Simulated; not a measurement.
# What went wrong? liquid (K,Li)2CO3 at 900 K (180 atoms)

Program: an electronic-structure code. The cell: 30 C, 90 O, 23 K and 37 Li.

The input, input.yaml:

```yaml
crystal:
  lattice:
    - [13.62692, 0.0, 0.0]
    - [0.0, 13.62692, 0.0]
    - [0.0, 0.0, 13.62692]
  atoms:
    - { symbol: C, position: [0.10428, 0.00336, 0.90587] }
    - { symbol: O, position: [0.12764, 0.97007, 0.82532] }
    - { symbol: O, position: [0.03351, 0.06578, 0.90122] }
    - { symbol: O, position: [0.16305, 0.99837, 0.97718] }
    - { symbol: C, position: [0.43819, 0.08729, 0.10914] }
    - { symbol: O, position: [0.46764, 0.00249, 0.09361] }
    - { symbol: O, position: [0.46212, 0.12918, 0.18578] }
    - { symbol: O, position: [0.36319, 0.10916, 0.06728] }
    - { symbol: C, position: [0.1095, 0.8343, 0.10865] }
    - { symbol: O, position: [0.03062, 0.86576, 0.10516] }
    - { symbol: O, position: [0.09309, 0.7428, 0.11877] }
    - { symbol: O, position: [0.19003, 0.87143, 0.1481] }
    - { symbol: C, position: [0.91113, 0.06548, 0.39872] }
    - { symbol: O, position: [0.8877, 0.12479, 0.3292] }
    - { symbol: O, position: [0.84902, 0.0036, 0.42949] }
    - { symbol: O, position: [0.00231, 0.03246, 0.40841] }
    - { symbol: C, position: [0.50936, 0.01229, 0.46487] }
    - { symbol: O, position: [0.47549, 0.09157, 0.50443] }
    [... 156 atom lines left out ...]
    - { symbol: Li, position: [0.1177, 0.09707, 0.76471] }
    - { symbol: Li, position: [0.24409, 0.86435, 0.78736] }
    - { symbol: Li, position: [0.79752, 0.8363, 0.72421] }
    - { symbol: Li, position: [0.13307, 0.62448, 0.2181] }
    - { symbol: Li, position: [0.59571, 0.13712, 0.55677] }
    - { symbol: Li, position: [0.39983, 0.02367, 0.9528] }
kpoints:
  mp_grid: { grid: [1, 1, 1] }
hamiltonian:
  xc: pbe
scf:
  occupations: { method: fermi_dirac, width: 0.05 }
  eigensolver: { kind: { support_functions: { accuracy: low, radius: "4 eV" } } }
  max_iter: 100
output:
  forces: true
```

The run is started by

```
> dft run input.yaml --threads 16 --pin off --max-ram 31232MiB --backend cpu --events-out ev --progress --plain --runs-dir out
```

What it wrote:

```text
Error: YAML parse error: error: line 193 column 70: expected [length], got [energy] (`eV`)
   --> <input>:193:66
    |
191 | …
192 | …upations: { method: fermi_dirac, width: 0.05 }
193 | …ensolver: { kind: { support_functions: { accuracy: low, radius: "4 eV" } } }
    |                                                                  ^ expected [length], got [energy] (`eV`)
194 | …_iter: 100
195 | …t:
    |
```

Elapsed: 0.02 s, on 16 threads of Arm Neoverse V1, shared host; peak memory 0.022 GiB.

**Question.** What is wrong with this input, and how is it mended?

A radius in the wrong unit: support_functions.accuracy = "low" and support_functions.radius = "4 eV".

The fix is to give the radius as a length.

The program refused it before any cycle.

[Logs are printed without paths, hosts, clocks, repeated set-up lines and the standing remarks that a program may print on its own settings, such as how far it seeks lower states.]

[Hosts, paths, dates, database ids (printed as entryN), source tags and the programs' standing remarks are cut or masked in the printed files.]
